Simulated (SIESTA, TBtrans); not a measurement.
# Green-function transport: 21 atomic layers of AlAs(001), As-terminated, between Pd(100) leads (relaxed at zero bias, lead layers held), part 2 of 4

Aim: how much does the transmission of 21 atomic layers of AlAs(001), As-terminated, between Pd(100) leads (relaxed at zero bias, lead layers held) hang on the level of theory, and what does each level cost? The current runs along the third cell vector; the first and last atoms are layers of the leads.

SIESTA 5.4.2 and TBtrans 5.4.2; PBE, numerical atomic orbitals (DZP), PseudoDojo norm-conserving files converted to PSML; other levels are named step by step (the session's first sound run).

So far. Step 2 (Relaxing the channel): The path lists 3 of the run's 4 geometries; the energy of the last one is missing from the table. From the first geometry to the last the energy changes by -0.279 eV. Step 3 (The electrode): SIESTA lists orbital radii in bohr. The longest on the lead's atoms, 7.50 bohr, is 3.97 Å, so two such orbitals overlap up to 7.94 Å; the nearest atoms of layers two apart are 10.05 Å apart. The projectors of the pseudopotentials let the Hamiltonian reach a little farther than the overlap.

In doubt: a PseudoDojo file used here is known to give poor structures and forces, which bears on pressures, cells, forces and phonons.

**4. Self-consistent junction, 0 V, case PBE, DZP, periodic**

This step: PBE, numerical atomic orbitals (DZP), PseudoDojo norm-conserving files converted to PSML; periodic run of the junction (SIESTA 5.4.2).

System of this step: 21 atomic layers of AlAs(001), As-terminated, between Pd(100) leads as built, then relaxed. The cell holds 47 atoms: 26 Pd, 11 As and 10 Al. Its edges and angles: a = 3.940 Å, b = 3.940 Å, c = 56.576 Å, α = 90.0°, β = 90.0°, γ = 90.0°. Regions: left electrode layer, 8 atoms (8 Pd); scattering region, 31 atoms (10 Pd, 11 As and 10 Al); right electrode layer, 8 atoms (8 Pd). The structure's axis is c.

The junction runs as a periodic cell, and its Hamiltonian is saved for the transmission.

Contents of DEV.fdf:

```
SystemLabel DEV
NumberOfAtoms 47
NumberOfSpecies 3
%block ChemicalSpeciesLabel
  1 46 Pd
  2 33 As
  3 13 Al
%endblock ChemicalSpeciesLabel
LatticeConstant 1.0 Ang
%block LatticeVectors
  3.940000 0.000000 0.000000
  0.000000 3.940000 0.000000
  0.000000 0.000000 56.575738
%endblock LatticeVectors
AtomicCoordinatesFormat Ang
%block AtomicCoordinatesAndAtomicSpecies
  0.000000 0.000000 0.985000 1
  1.970000 1.970000 0.985000 1
  1.970000 0.000000 2.955000 1
  0.000000 1.970000 2.955000 1
  0.000000 0.000000 4.925000 1
  1.970000 1.970000 4.925000 1
  1.970000 0.000000 6.895000 1
  0.000000 1.970000 6.895000 1
  0.000000 0.000000 8.892685 1
  1.970000 1.970000 8.856078 1
  1.970000 0.000000 10.829993 1
  0.000000 1.970000 10.943176 1
  0.000000 0.000000 12.525428 2
  1.970000 0.000000 14.084269 3
  1.970000 1.970000 15.553916 2
  0.000000 1.970000 17.030591 3
  0.000000 0.000000 18.494693 2
  1.970000 0.000000 19.963616 3
  1.970000 1.970000 21.432192 2
  0.000000 1.970000 22.900022 3
  -0.000000 0.000000 24.369055 2
  1.970000 0.000000 25.835395 3
  1.970000 1.970000 27.302312 2
  0.000000 1.970000 28.769907 3
  0.000000 -0.000000 30.236387 2
  1.970000 0.000000 31.706018 3
  1.970000 1.970000 33.174888 2
  0.000000 1.970000 34.642735 3
  0.000000 0.000000 36.111718 2
  1.970000 0.000000 37.575101 3
  1.970000 1.970000 39.050927 2
  0.000000 1.970000 40.521246 3
  0.000000 0.000000 42.079835 2
  1.970000 0.000000 43.662583 1
  0.000000 1.970000 43.776083 1
  0.000000 0.000000 45.713964 1
  1.970000 1.970000 45.750496 1
  1.970000 0.000000 47.721633 1
  0.000000 1.970000 47.707528 1
  0.000000 0.000000 49.680738 1
  1.970000 1.970000 49.680738 1
  1.970000 0.000000 51.650738 1
  0.000000 1.970000 51.650738 1
  0.000000 0.000000 53.620738 1
  1.970000 1.970000 53.620738 1
  1.970000 0.000000 55.590738 1
  0.000000 1.970000 55.590738 1
%endblock AtomicCoordinatesAndAtomicSpecies
XC.Functional GGA
XC.Authors PBE
PAO.BasisSize DZP
PAO.EnergyShift 0.01 Ry
PAO.SplitNorm 0.15
Mesh.Cutoff 300 Ry
ElectronicTemperature 300 K
Spin non-polarized
MaxSCFIterations 200
SCF.MustConverge true
SCF.DM.Tolerance 0.0001
SCF.H.Tolerance 0.001 eV
SCF.Mixer.Method Pulay
SCF.Mixer.Weight 0.05
SCF.Mixer.History 10
WriteMullikenPop 1
%block kgrid.MonkhorstPack
  6 0 0 0.0
  0 6 0 0.0
  0 0 2 0.0
%endblock kgrid.MonkhorstPack
%block TS.Elecs
  Left
  Right
%endblock TS.Elecs
%block TS.Elec.Left
  HS ELEC.TSHS
  DM-init bulk
  chemical-potential Left
  semi-inf-direction -A3
  electrode-position 1
  bulk true
  Eta 0.0001 eV
  Out-of-core true
  tbt.Out-of-core false
%endblock TS.Elec.Left
%block TS.Elec.Right
  HS ELEC.TSHS
  DM-init bulk
  chemical-potential Right
  semi-inf-direction +A3
  electrode-position end -1
  bulk true
  Eta 0.0001 eV
  Out-of-core true
  tbt.Out-of-core false
%endblock TS.Elec.Right
%block TS.ChemPots
  Left
  Right
%endblock TS.ChemPots
%block TS.ChemPot.Left
  mu V/2
  contour.eq
    begin
      C-Left
      T-Left
    end
%endblock TS.ChemPot.Left
%block TS.Contour.C-Left
  part circle
  from -110.0 eV + V/2 to -10 kT + V/2
  points 40
  method g-legendre
%endblock TS.Contour.C-Left
%block TS.Contour.T-Left
  part tail
  from prev to inf
  points 10
  method g-fermi
%endblock TS.Contour.T-Left
%block TS.ChemPot.Right
  mu -V/2
  contour.eq
    begin
      C-Right
      T-Right
    end
%endblock TS.ChemPot.Right
%block TS.Contour.C-Right
  part circle
  from -110.0 eV - V/2 to -10 kT - V/2
  points 40
  method g-legendre
%endblock TS.Contour.C-Right
%block TS.Contour.T-Right
  part tail
  from prev to inf
  points 10
  method g-fermi
%endblock TS.Contour.T-Right
TS.Elecs.Neglect.Principal true
TS.Contours.Eq.Pole 2.5 eV
%block TS.Contours.nEq
  neq
%endblock TS.Contours.nEq
%block TS.Contour.nEq.neq
  part line
  from -|V|/2 - 5 kT to |V|/2 + 5 kT
  delta 0.02 eV
  method mid-rule
%endblock TS.Contour.nEq.neq
Diag.ParallelOverK true
SaveElectrostaticPotential true
DM.UseSaveDM true
SolutionMethod diagon
TS.HS.Save true
```

Run with:

```
$ OMP_NUM_THREADS=1 mpirun -n 4 siesta DEV.fdf > periodic.scf0.out
```

The program printed:

```text
[set-up: chosen lines alone; mixer, timer, moment and ruler lines and repeats of a warning are left out throughout]
                           *  WELCOME TO SIESTA  *
reinit: Reading from file DEV.fdf
reinit: System Label: DEV
Semicore shell(s) with  8 electrons included in the valence for Pd
Semicore shell(s) with 10 electrons included in the valence for As
# WARNING: This information might be incomplete!
siesta: System type = bulk
initatomlists: Number of atoms, orbitals, and projectors:     47   822   846
redata: Spin configuration                          = none
redata: Mesh Cutoff                                 =   300.0000 Ry
redata: Max. number of SCF Iter                     =      200
Total number of electrons:   663.000000
siesta: k-grid: Number of k-points = 46
Attempting to read DM from file... Failed...
InitMesh: MESH = 48 x 48 x 600 = 1382400
InitMesh: Mesh cutoff (required, used) =   300.000   310.845 Ry
[...]
iscf     Eharris(eV)        E_KS(eV)     FreeEng(eV)     dDmax    Ef(eV) dHmax(eV)
   scf:    1  -127777.175217  -128097.213072  -128097.363302  1.325466 -4.809520 83.765241
   scf:    2   -13893.506940   -91234.484964   -91234.566310  0.788523 -2.463263**********
   scf:    3  -130631.135333  -128063.344087  -128063.485961  0.759883 -4.638182 65.862604
   scf:    4  -127763.983789  -128103.608387  -128103.740199  0.204062 -4.690763 83.305456
   scf:    5  -128130.684481  -128189.158098  -128189.311895  0.145612 -4.742499 28.754433
   scf:    6  -128150.361924  -128185.250977  -128185.406380  0.032238 -4.743204 34.698816
   scf:    7  -128198.261104  -128201.075669  -128201.240180  0.069701 -4.748640 13.563363
   scf:    8  -128195.043987  -128199.237616  -128199.400947  0.042812 -4.767603 21.362653
   scf:    9  -128198.819325  -128200.889142  -128201.052321  0.032123 -4.766649 20.115579
   scf:   10  -128204.594101  -128204.129627  -128204.295176  0.027478 -4.766533  9.711964
   scf:   11  -128201.326169  -128203.755269  -128203.922866  0.066865 -4.800602 14.530560
   scf:   12  -128206.067840  -128205.177815  -128205.346305  0.014302 -4.799939 10.271532
   scf:   13  -128203.461666  -128204.427781  -128204.596767  0.016249 -4.807233 13.085652
   scf:   14  -128197.409315  -128204.188063  -128204.362673  0.068189 -4.773954  9.255421
   scf:   15  -128206.188389  -128205.650053  -128205.822809  0.020667 -4.744911  3.050610
   scf:   16  -128206.166988  -128206.316376  -128206.486898  0.047313 -4.657284  4.194876
   scf:   17  -128206.387825  -128206.509186  -128206.680742  0.015408 -4.623261  1.878340
   scf:   18  -128206.523755  -128206.555548  -128206.727019  0.004880 -4.613961  0.689226
   scf:   19  -128206.562849  -128206.560811  -128206.732207  0.001915 -4.613406  0.389174
   scf:   20  -128206.561205  -128206.563421  -128206.734918  0.001325 -4.611492  0.185929
   scf:   21  -128206.562163  -128206.563337  -128206.734821  0.001257 -4.610793  0.254369
   scf:   22  -128206.562421  -128206.563997  -128206.735520  0.000768 -4.610340  0.158482
   scf:   23  -128206.564197  -128206.564384  -128206.735920  0.000472 -4.610035  0.079020
   scf:   24  -128206.564487  -128206.564475  -128206.736032  0.000385 -4.609718  0.082944
   scf:   25  -128206.564353  -128206.564434  -128206.736004  0.000240 -4.609876  0.087353
   scf:   26  -128206.564472  -128206.564497  -128206.736202  0.000549 -4.608510  0.043361
   scf:   27  -128206.564482  -128206.564496  -128206.736266  0.000374 -4.607046  0.026091
   scf:   28  -128206.564388  -128206.564458  -128206.736303  0.000474 -4.605085  0.011548
   scf:   29  -128206.564413  -128206.564439  -128206.736303  0.000124 -4.605062  0.023497
   scf:   30  -128206.564390  -128206.564430  -128206.736302  0.000103 -4.604963  0.023120
   scf:   31  -128206.564420  -128206.564429  -128206.736314  0.000120 -4.605056  0.006022
   scf:   32  -128206.564425  -128206.564428  -128206.736313  0.000049 -4.605023  0.011643
   scf:   33  -128206.564415  -128206.564423  -128206.736315  0.000058 -4.605014  0.004077
   scf:   34  -128206.564421  -128206.564422  -128206.736315  0.000015 -4.604996  0.002964
   scf:   35  -128206.564416  -128206.564420  -128206.736315  0.000020 -4.604952  0.005477
   scf:   36  -128206.564423  -128206.564421  -128206.736316  0.000048 -4.604940  0.001986
   scf:   37  -128206.564421  -128206.564421  -128206.736316  0.000018 -4.604932  0.003935
   scf:   38  -128206.564423  -128206.564423  -128206.736317  0.000020 -4.604945  0.000484
SCF Convergence by DM+H criterion
max |DM_out - DM_in|         :     0.0000199708
max |H_out - H_in|      (eV) :     0.0004844403
SCF cycle converged after 38 iterations
[...]
siesta: E_KS(eV) =          -128206.5644
[...]
Max    0.209560    constrained
[...]
siesta: Final energy (eV):
siesta:  Band Struct. =  -20179.844557
siesta:       Kinetic =   55186.285065
siesta:       Hartree =  832278.965380
siesta:         Edftu =       0.000000
siesta:       Eso     =       0.000000
siesta:    Ext. field =       0.000000
siesta:         Exch. =  -21122.277181
siesta:         Corr. =   -1250.152209
siesta:     Bulk bias =       0.000000
siesta:   Exch.-corr. =  -22372.429391
siesta:  Ion-electron =-1722449.064623
siesta:       Ion-ion =  729149.679147
siesta:       Ekinion =       0.000000
siesta: D3 dispersion =       0.000000
siesta:         Total = -128206.564423
siesta:         Fermi =      -4.604945
[...]
WARNING: BASIS_ENTHALPY and BASIS_HARRIS_ENTHALPY files are deprecated. They will be removed in future releases.
[...]
Job completed
Job completed
```

Wall time 19 min (4 MPI ranks of Arm Neoverse V1, shared host); peak memory 2.1 GiB.

This step gave:

- free energy: -128206.7363 eV
- Fermi energy: -4.605 eV
- orbitals: 822
- lead step: 0.01095 eV

This run is periodic; the leads' self-energies come in only at the next step. Counted from each run's Fermi level, the end layer's on-site energies lie 0.011 eV from those of the bulk electrode, a small step on average.

(Part 2 of 4 ends here.)

[Logs are printed without paths, hosts, clocks, repeated set-up lines and the standing remarks that a program may print on its own settings, such as how far it seeks lower states.]

[Hosts, paths, dates, database ids (printed as entryN), source tags and the programs' standing remarks are cut or masked in the printed files.]

[The hand estimate by Mott's formula is printed only where it lies within 25 % of the full integral.]
